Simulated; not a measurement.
## AlAs monolayer: modes against uniaxial strain along a, the zigzag direction, with the width clamped

Wanted: the shifts of the zone-centre modes of AlAs monolayer with strain.

Program: an electronic-structure code. Level of theory: DFT PBEsol, scalar-relativistic, plane waves, PAW; PAW set soft_1. Results are calculated unless marked as measured.

This is a report of a sequence of runs, with most program output left out.

## Step 1: Starting point

The cell holds 2 atoms: 1 Al and 1 As. Its edges and angles: a = 4.070 Å, b = 4.070 Å, c = 24.700 Å, α = 90.0°, β = 90.0°, γ = 120.0°. Vacuum lies along c. The height across the vacuum is the one that the program set for its solve, not the one typed.

## Step 2: Relaxation

Harmonic phonons are second derivatives at a point where the forces vanish, and they are wanted at zero stress, so atoms and cell are relaxed first. The program lengthens the typed cell of 20.0 Å along the normal to 24.7 Å, as its cut-off of the electrostatics needs, and moves no atom.

The input, input.yaml:

```yaml
crystal:
  lattice:
    - [4.07, 0.0, 0.0]
    - [-2.035, 3.52472, 0.0]
    - [0.0, 0.0, 20.0]
  atoms:
    - { symbol: Al, position: [0.333333, 0.666667, 0.51125] }
    - { symbol: As, position: [0.666667, 0.333333, 0.48875] }
  periodic: [true, true, false]
kpoints:
  mp_grid: { grid: [9, 9, 1] }
hamiltonian:
  xc: pbesol
  pseudopotentials: { kind: paw, paw: { folder: soft_1 }, xc_functional: pbe }
scf:
  occupations: { method: gaussian, width: 0.02 }
output:
  forces: true
  stress: true
  eigenvalues: true
  write_density: true
  write_potential: true
  elf: true
  volumetric_format: npy
relax:
  adjacent_minimum: "off"
  f_tol: 0.005
  max_steps: 80
  cell: { stress_2d_tol: 0.02 }
```

Started as:

```sh
dft run input.yaml --threads 4 --pin off --max-ram 16384MiB --backend cpu --events-out ev --progress --plain --runs-dir out
```

Wall time 13 s (4 threads of Arm Neoverse V1, shared host); peak memory 0.59 GiB; 48 s of CPU time.

The steps of the relaxation:

| step | energy less that of the first step (eV) | largest force component (eV/Å) | volume (Å³) |
| --- | --- | --- | --- |
| 1 | 0.0000 | 0.0888 | 354.34 |
| 2 | -0.0086 | 0.0460 | 349.60 |
| 3 | -0.0104 | 0.0071 | 346.34 |
| 4 | -0.0104 | 0.0060 | 346.60 |
| 5 | -0.0105 | 0.0003 | 346.79 |
| 6* | -0.0104 | 0.0003 | 346.79 |

Relaxation steps marked * repeat the geometry before them on a plane-wave basis chosen anew for their cell, so energy and pressure can jump there.

The run keeps the 6 symmetry operations that it works with, so distortions that break them were not tested.

| cell as run | before | after | change |
| --- | --- | --- | --- |
| a (Å) | 4.070 | 4.026 | -1.1 % |
| b (Å) | 4.070 | 4.026 | -1.1 % |

The atoms that moved most (Å, along periodic axes as changes of fractional coordinates times the final cell, across vacuum about the mean position):

| atom | dx | dy | dz | length |
| --- | --- | --- | --- | --- |
| Al1 | 0.000 | 0.000 | -0.010 | 0.010 |
| As2 | 0.000 | 0.000 | 0.010 | 0.010 |

Final coordinates:

```xyz
2
Lattice="4.0264 0.0000 0.0000 -2.0132 3.4870 0.0000 0.0000 0.0000 24.7000" Properties=species:S:1:pos:R:3
Al    0.0000    2.3247   10.2147
As    2.0132    1.1623    9.7853
```

This step gave:

* gap on the k-mesh: 1.803 eV
* area per atom: 7.02 Å²

Valence density in the ac plane at fractional y = 0.333, with atoms of As within 0.2 Å of it. It is the smooth field of the valence electrons, not physical close to the nuclei.

Ten steps, logarithmic in the rise over the least value, from '_' (0 e/Å³) to '@' (23 e/Å³), each cell a mean:
```
____________________________
____________________________
____________________________
____________________________
____________________________
____________________________
____________________________
____________________________
____________________________
____________________________
____________________________
____________________________
____________________________
..______......::--==--::....
....____....::==%%@@@@**::::
____________....::::::....__
____________________________
____________________________
____________________________
____________________________
____________________________
____________________________
____________________________
____________________________
```
Columns run along a (4.0 Å), rows up along c (24.7 Å). Atoms in or near the plane, at fractional coordinates: As at (0.67, 0.40).

Electrostatic potential energy in the ac plane at fractional y = 0.333, with atoms of As within 0.2 Å of it. With pseudopotentials it is smooth inside the atoms' cores, unlike the true potential.

Ten even steps from '_' (-8.7 eV) to '@' (0.4 eV), each cell a mean:
```
@@@@@@@@@@@@@@@@@@@@@@@@@@@@
@@@@@@@@@@@@@@@@@@@@@@@@@@@@
@@@@@@@@@@@@@@@@@@@@@@@@@@@@
@@@@@@@@@@@@@@@@@@@@@@@@@@@@
@@@@@@@@@@@@@@@@@@@@@@@@@@@@
@@@@@@@@@@@@@@@@@@@@@@@@@@@@
@@@@@@@@@@@@@@@@@@@@@@@@@@@@
@@@@@@@@@@@@@@@@@@@@@@@@@@@@
@@@@@@@@@@@@@@@@@@@@@@@@@@@@
@@@@@@@@@@@@@@@@@@@@@@@@@@@@
@@@@@@@@@@@@@@@@@@@@@@@@@@@@
@@%%%%%%@@@@@@@@@@@@@@@@@@@@
%%%%####%%%%@@@@@@@@@@@@@@%%
++==----==++--::::::::::--++
====----==::____**%%##..__..
%%%%%%%%%%%%**++------==**##
@@@@@@@@@@@@@@@@@@@@@@@@@@@@
@@@@@@@@@@@@@@@@@@@@@@@@@@@@
@@@@@@@@@@@@@@@@@@@@@@@@@@@@
@@@@@@@@@@@@@@@@@@@@@@@@@@@@
@@@@@@@@@@@@@@@@@@@@@@@@@@@@
@@@@@@@@@@@@@@@@@@@@@@@@@@@@
@@@@@@@@@@@@@@@@@@@@@@@@@@@@
@@@@@@@@@@@@@@@@@@@@@@@@@@@@
```
Columns run along a (4.0 Å; values clipped at the 3rd and 97th percentile), rows up along c (24.7 Å). Atoms in or near the plane, at fractional coordinates: As at (0.67, 0.40).

ELF in the ac plane at fractional y = 0.333, with atoms of As within 0.2 Å of it. It is the smooth field of the valence electrons, not physical close to the nuclei.

Ten even steps from '0' (0.00) to '9' (0.76), each cell a mean:
```
00000000000000
00000000000000
00000000000000
00000000000000
00000000000000
00000000000000
00000000000000
00000000000000
00000000000000
00000000000000
00000000000000
00000011111110
32223456666654
86458998777899
86348997322589
52114799999998
00000135666542
00000000000000
00000000000000
00000000000000
00000000000000
00000000000000
00000000000000
00000000000000
```
Columns run along a (4.0 Å), rows up along c (24.7 Å). Atoms in or near the plane, at fractional coordinates: As at (0.67, 0.40).

## Step 3: Tight relaxation

Phonons need small forces and stress, so the relaxation is finished with tight tolerances on 9×9×1 k points.

input.yaml, the sections that differ from step 2:

```yaml
crystal:
  lattice:
    - [4.0264185226, 0.0, 0.0]
    - [-2.0132092613, 3.4869807268, 0.0]
    - [0.0, 0.0, 24.7]
  atoms:
    - { symbol: Al, position: [0.3333333333, 0.6666666667, 0.4135523878] }
    - { symbol: As, position: [0.6666666667, 0.3333333333, 0.3961642114] }
  periodic: [true, true, false]
scf:
  occupations: { method: fixed }
relax:
  adjacent_minimum: "off"
  f_tol: 0.001
  max_steps: 60
  cell: { stress_2d_tol: 0.002 }
# kpoints, hamiltonian, output: as in step 2
```

Run time: 5.5 s. Hardware: 4 threads; peak memory 0.55 GiB.

Little changed from the start: no atom moved by 0.005 Å and no cell edge by 0.1 %.

Electrostatic potential energy in the ac plane at fractional y = 0.333, with atoms of As within 0.2 Å of it. With pseudopotentials it is smooth inside the atoms' cores, unlike the true potential.

Values in eV, 24 rows by 14 columns, each cell a mean:
```
 0.4  0.4  0.4  0.4  0.4  0.4  0.4  0.4  0.4  0.4  0.4  0.4  0.4  0.4
 0.3  0.3  0.3  0.3  0.3  0.3  0.3  0.3  0.3  0.3  0.3  0.3  0.3  0.3
-0.2 -0.2 -0.2 -0.2 -0.2 -0.2 -0.2 -0.2 -0.2 -0.2 -0.2 -0.2 -0.2 -0.2
-0.4 -0.4 -0.4 -0.4 -0.4 -0.4 -0.4 -0.4 -0.4 -0.4 -0.4 -0.4 -0.4 -0.4
-0.4 -0.4 -0.4 -0.4 -0.4 -0.4 -0.4 -0.4 -0.4 -0.4 -0.4 -0.4 -0.4 -0.4
-0.4 -0.4 -0.4 -0.4 -0.4 -0.4 -0.4 -0.4 -0.4 -0.4 -0.4 -0.4 -0.4 -0.4
-0.4 -0.4 -0.4 -0.4 -0.4 -0.4 -0.4 -0.4 -0.4 -0.4 -0.4 -0.4 -0.4 -0.4
-0.4 -0.4 -0.4 -0.4 -0.4 -0.4 -0.4 -0.4 -0.4 -0.4 -0.4 -0.4 -0.4 -0.4
-0.4 -0.4 -0.4 -0.4 -0.4 -0.4 -0.4 -0.4 -0.4 -0.4 -0.4 -0.4 -0.4 -0.4
-0.4 -0.4 -0.4 -0.4 -0.4 -0.4 -0.4 -0.4 -0.4 -0.4 -0.4 -0.4 -0.4 -0.4
-0.4 -0.4 -0.4 -0.4 -0.4 -0.4 -0.4 -0.4 -0.4 -0.3 -0.3 -0.4 -0.4 -0.4
-0.5 -0.5 -0.5 -0.5 -0.5 -0.4 -0.3 -0.3 -0.2 -0.2 -0.2 -0.2 -0.3 -0.4
-1.1 -1.4 -1.6 -1.5 -1.2 -0.8 -0.5 -0.4 -0.3 -0.3 -0.3 -0.3 -0.4 -0.7
-4.1 -5.0 -5.7 -5.4 -4.3 -3.8 -5.0 -6.1 -6.7 -6.5 -6.6 -6.5 -5.3 -4.1
-5.0 -5.0 -5.4 -5.2 -4.9 -6.2 -8.6 -8.7 -2.5 -0.6 -1.6 -6.9 -8.6 -7.4
-1.0 -0.9 -1.0 -1.0 -1.0 -1.3 -2.7 -4.0 -5.2 -5.4 -5.3 -4.6 -3.1 -1.7
 0.3  0.2  0.2  0.2  0.2  0.3  0.3  0.3  0.3  0.3  0.3  0.3  0.3  0.3
 0.4  0.4  0.4  0.4  0.4  0.4  0.4  0.4  0.4  0.4  0.4  0.4  0.4  0.4
 0.4  0.4  0.4  0.4  0.4  0.4  0.4  0.4  0.4  0.4  0.4  0.4  0.4  0.4
 0.4  0.4  0.4  0.4  0.4  0.4  0.4  0.4  0.4  0.4  0.4  0.4  0.4  0.4
 0.4  0.4  0.4  0.4  0.4  0.4  0.4  0.4  0.4  0.4  0.4  0.4  0.4  0.4
 0.4  0.4  0.4  0.4  0.4  0.4  0.4  0.4  0.4  0.4  0.4  0.4  0.4  0.4
 0.4  0.4  0.4  0.4  0.4  0.4  0.4  0.4  0.4  0.4  0.4  0.4  0.4  0.4
 0.4  0.4  0.4  0.4  0.4  0.4  0.4  0.4  0.4  0.4  0.4  0.4  0.4  0.4
```
Columns run along a (4.0 Å; values clipped at the 3rd and 97th percentile), rows up along c (24.7 Å). Atoms in or near the plane, at fractional coordinates: As at (0.67, 0.40).

Valence density in the ac plane at fractional y = 0.333, with atoms of As within 0.2 Å of it. It is the smooth field of the valence electrons, not physical close to the nuclei.

Values in e/Å³, 24 rows by 14 columns, each cell a mean:
```
 0  0  0  0  0  0  0  0  0  0  0  0  0  0
 0  0  0  0  0  0  0  0  0  0  0  0  0  0
 0  0  0  0  0  0  0  0  0  0  0  0  0  0
 0  0  0  0  0  0  0  0  0  0  0  0  0  0
 0  0  0  0  0  0  0  0  0  0  0  0  0  0
 0  0  0  0  0  0  0  0  0  0  0  0  0  0
 0  0  0  0  0  0  0  0  0  0  0  0  0  0
 0  0  0  0  0  0  0  0  0  0  0  0  0  0
 0  0  0  0  0  0  0  0  0  0  0  0  0  0
 0  0  0  0  0  0  0  0  0  0  0  0  0  0
 0  0  0  0  0  0  0  0  0  0  0  0  0  0
 0  0  0  0  0  0  0  0  0  0  0  0  0  0
 0  0  0  0  0  0  0  0  0  0  0  0  0  0
 0  0  0  0  0  0  0  0  1  2  1  1  0  0
 0  0  0  0  0  0  1  2 11 23 15  4  1  0
 0  0  0  0  0  0  0  0  0  0  0  0  0  0
 0  0  0  0  0  0  0  0  0  0  0  0  0  0
 0  0  0  0  0  0  0  0  0  0  0  0  0  0
 0  0  0  0  0  0  0  0  0  0  0  0  0  0
 0  0  0  0  0  0  0  0  0  0  0  0  0  0
 0  0  0  0  0  0  0  0  0  0  0  0  0  0
 0  0  0  0  0  0  0  0  0  0  0  0  0  0
 0  0  0  0  0  0  0  0  0  0  0  0  0  0
 0  0  0  0  0  0  0  0  0  0  0  0  0  0
```
Columns run along a (4.0 Å), rows up along c (24.7 Å). Atoms in or near the plane, at fractional coordinates: As at (0.67, 0.40).

ELF in the ac plane at fractional y = 0.333, with atoms of As within 0.2 Å of it. It is the smooth field of the valence electrons, not physical close to the nuclei.

Values, 24 rows by 14 columns, each cell a mean:
```
0.00 0.00 0.00 0.00 0.00 0.00 0.00 0.00 0.00 0.00 0.00 0.00 0.00 0.00
0.00 0.00 0.00 0.00 0.00 0.00 0.00 0.00 0.00 0.00 0.00 0.00 0.00 0.00
0.00 0.00 0.00 0.00 0.00 0.00 0.00 0.00 0.00 0.00 0.00 0.00 0.00 0.00
0.00 0.00 0.00 0.00 0.00 0.00 0.00 0.00 0.00 0.00 0.00 0.00 0.00 0.00
0.00 0.00 0.00 0.00 0.00 0.00 0.00 0.00 0.00 0.00 0.00 0.00 0.00 0.00
0.00 0.00 0.00 0.00 0.00 0.00 0.00 0.00 0.00 0.00 0.00 0.00 0.00 0.00
0.00 0.00 0.00 0.00 0.00 0.00 0.00 0.00 0.00 0.00 0.00 0.00 0.00 0.00
0.00 0.00 0.00 0.00 0.00 0.00 0.00 0.00 0.00 0.00 0.00 0.00 0.00 0.00
0.00 0.00 0.00 0.00 0.00 0.00 0.00 0.00 0.00 0.00 0.00 0.00 0.00 0.00
0.00 0.00 0.00 0.00 0.00 0.00 0.00 0.00 0.00 0.00 0.00 0.00 0.00 0.00
0.00 0.00 0.00 0.00 0.00 0.00 0.00 0.01 0.01 0.01 0.01 0.01 0.00 0.00
0.04 0.03 0.02 0.02 0.03 0.05 0.08 0.10 0.13 0.14 0.13 0.12 0.08 0.06
0.29 0.22 0.18 0.20 0.27 0.35 0.42 0.46 0.48 0.49 0.48 0.47 0.43 0.38
0.64 0.50 0.36 0.42 0.61 0.70 0.70 0.66 0.58 0.53 0.56 0.63 0.70 0.71
0.66 0.46 0.28 0.36 0.62 0.73 0.69 0.56 0.26 0.17 0.22 0.44 0.68 0.73
0.38 0.19 0.09 0.13 0.33 0.54 0.70 0.75 0.76 0.76 0.76 0.76 0.71 0.62
0.07 0.03 0.01 0.02 0.05 0.14 0.29 0.40 0.48 0.51 0.49 0.44 0.32 0.19
0.00 0.00 0.00 0.00 0.00 0.01 0.02 0.04 0.07 0.08 0.07 0.05 0.03 0.01
0.00 0.00 0.00 0.00 0.00 0.00 0.00 0.00 0.00 0.00 0.00 0.00 0.00 0.00
0.00 0.00 0.00 0.00 0.00 0.00 0.00 0.00 0.00 0.00 0.00 0.00 0.00 0.00
0.00 0.00 0.00 0.00 0.00 0.00 0.00 0.00 0.00 0.00 0.00 0.00 0.00 0.00
0.00 0.00 0.00 0.00 0.00 0.00 0.00 0.00 0.00 0.00 0.00 0.00 0.00 0.00
0.00 0.00 0.00 0.00 0.00 0.00 0.00 0.00 0.00 0.00 0.00 0.00 0.00 0.00
0.00 0.00 0.00 0.00 0.00 0.00 0.00 0.00 0.00 0.00 0.00 0.00 0.00 0.00
```
Columns run along a (4.0 Å), rows up along c (24.7 Å). Atoms in or near the plane, at fractional coordinates: As at (0.67, 0.40).

The largest force component left is 0.31 meV/Å, within the tolerances set.

## Step 4: Modes at rest

Phonons follow from the second derivative of the energy, found here by linear response.

The modes at rest are the reference of the series.

input.yaml, the sections that differ from step 3:

```yaml
output:
  eigenvalues: true
phonons:
  method: dfpt
# crystal, kpoints, hamiltonian, scf: as in step 3
# relax: removed
```

Elapsed: 16 s, on 4 threads; peak memory 0.9 GiB.

This step gave:

| Item | Value |
| --- | --- |
| sum-rule residual before enforcement | 1.09e-4 eV/Å² |
| point group | 3m |
| highest optical mode at the zone centre (no LO-TO term) | 412.3 cm⁻¹ |
| lowest optical zone-centre mode | 129.9 cm⁻¹ |

Without the LO-TO term. Patterns of degenerate modes are one choice out of their space. The modes at Γ (shares of kinetic energy by element, %):

| mode | frequency (cm⁻¹) | symmetry | Al % | As % |
| --- | --- | --- | --- | --- |
| 1 | 0.0 | acoustic | 26 | 74 |
| 2 | 0.0 | acoustic | 26 | 74 |
| 3 | 0.0 | acoustic | 26 | 74 |
| 4 | 129.9 | A1 | 74 | 26 |
| 5 | 412.3 | E | 74 | 26 |
| 6 | 412.3 | E | 74 | 26 |

Displacements in mode 4 (129.9 cm⁻¹), the largest set to 1:
```
Al1  0.00  0.00  1.00
As2  0.00  0.00 -0.36
```

Displacements in mode 6 (412.3 cm⁻¹), the largest set to 1:
```
Al1  0.00  1.00  0.00
As2  0.00 -0.36  0.00
```

Before it was imposed, the acoustic sum rule was missed by 1.1e-4 eV/Å². Small misses are needed for a sound result but don't prove that mesh and cutoff are converged. The lowest optical mode is real, 130 cm⁻¹.

## Step 5: A member of the series: uniaxial strain of +5 % along a, the zigzag direction, with the width clamped

The cell takes a uniaxial strain of +5 % along a, the zigzag direction, with the width clamped. The cell is held, and the atoms relax in it.

input.yaml, the sections that differ from step 4:

```yaml
crystal:
  lattice:
    - [4.2277394486, 0.0, 0.0]
    - [-2.1138697243, 3.4869807268, 0.0]
    - [0.0, 0.0, 24.7]
  atoms:
    - { symbol: Al, position: [0.3311476747, 0.6622953494, 0.4116616293] }
    - { symbol: As, position: [0.6688523253, 0.3377046506, 0.3980549699] }
  periodic: [true, true, false]
output:
  forces: true
  stress: true
  eigenvalues: true
relax:
  adjacent_minimum: "off"
  f_tol: 0.001
  max_steps: 60
# kpoints, hamiltonian, scf: as in step 4
# phonons: removed
```

The job ended after 16 s (4 threads; peak memory 0.66 GiB).

Relaxation path:

| step | energy less that of the first step (eV) | largest force component (eV/Å) |
| --- | --- | --- |
| 1 | 0.0000 | 0.0727 |
| 2 | -0.0003 | 0.0172 |
| 3 | -0.0004 | 0.0042 |
| 4 | -0.0004 | 0.0003 |

Forces are held to the 2 operations that the run works with; a distortion that breaks them can't arise in this run.

The atoms that moved most (Å):

| atom | dx | dy | dz | length |
| --- | --- | --- | --- | --- |
| Al1 | 0.000 | -0.003 | -0.010 | 0.010 |
| As2 | 0.000 | 0.003 | 0.010 | 0.010 |

Final coordinates:

```xyz
2
Lattice="4.2277 0.0000 0.0000 -2.1139 3.4870 0.0000 0.0000 0.0000 24.7000" Properties=species:S:1:pos:R:3
Al    0.0000    2.3060   10.1581
As    2.1139    1.1810    9.8419
```

This step gave:

* gap on the k-mesh: 1.166 eV
* area per atom: 7.371 Å²

The largest force component left is 0.28 meV/Å.

## Step 6: Modes of this member: uniaxial strain of +5 % along a, the zigzag direction, with the width clamped

The zone-centre modes follow for uniaxial strain of +5 % along a, the zigzag direction, with the width clamped.

input.yaml, the sections that differ from step 5:

```yaml
crystal:
  lattice:
    - [4.2277394486, 0.0, 0.0]
    - [-2.1138697243, 3.4869807268, 0.0]
    - [0.0, 0.0, 24.7]
  atoms:
    - { symbol: Al, position: [0.3306620053, 0.6613240105, 0.4112601755] }
    - { symbol: As, position: [0.6693379947, 0.3386759895, 0.3984564237] }
  periodic: [true, true, false]
output:
  eigenvalues: true
phonons:
  method: dfpt
# kpoints, hamiltonian, scf: as in step 5
# relax: removed
```

Run time: 22 s. Hardware: 4 threads; peak memory 0.98 GiB.

This step gave:

```yaml
sum_rule_residual_before_enforcement: 4.42e-5 eV/Å²
point_group: m
highest_optical_mode_at_the_zone_centre_no_lo_to_term: 389.8 cm⁻¹
lowest_optical_zone_centre_mode: 95.47 cm⁻¹
```

Without the LO-TO term. Patterns of degenerate modes are one choice out of their space. Modes at Γ, with each element's share of the kinetic energy:

| mode | frequency (cm⁻¹) | symmetry | Al % | As % |
| --- | --- | --- | --- | --- |
| 1 | 0.0 | acoustic | 26 | 74 |
| 2 | 0.0 | acoustic | 26 | 74 |
| 3 | 0.0 | acoustic | 26 | 74 |
| 4 | 95.5 | A' | 74 | 26 |
| 5 | 379.1 | A'' | 74 | 26 |
| 6 | 389.8 | A' | 74 | 26 |

Displacements in mode 4 (95.5 cm⁻¹), the largest set to 1:
```
Al1  0.00  0.01  1.00
As2  0.00  0.00 -0.36
```

Displacements in mode 6 (389.8 cm⁻¹), the largest set to 1:
```
Al1  0.00  1.00 -0.01
As2  0.00 -0.36  0.00
```

The lowest optical mode is real, 95.5 cm⁻¹, and the highest lies at 389.8 cm⁻¹.

For the highest optical mode at the zone centre (no LO-TO term), step 4 gave 412 cm⁻¹; this run, with strain 5 %, gives 390 cm⁻¹ (-5 %).

(Continued in part 2 of 2.)

[Logs are printed without paths, hosts, clocks, repeated set-up lines and the standing remarks that a program may print on its own settings, such as how far it seeks lower states.]

[Hosts, paths, dates, database ids (printed as entryN), source tags and the programs' standing remarks are cut or masked in the printed files.]
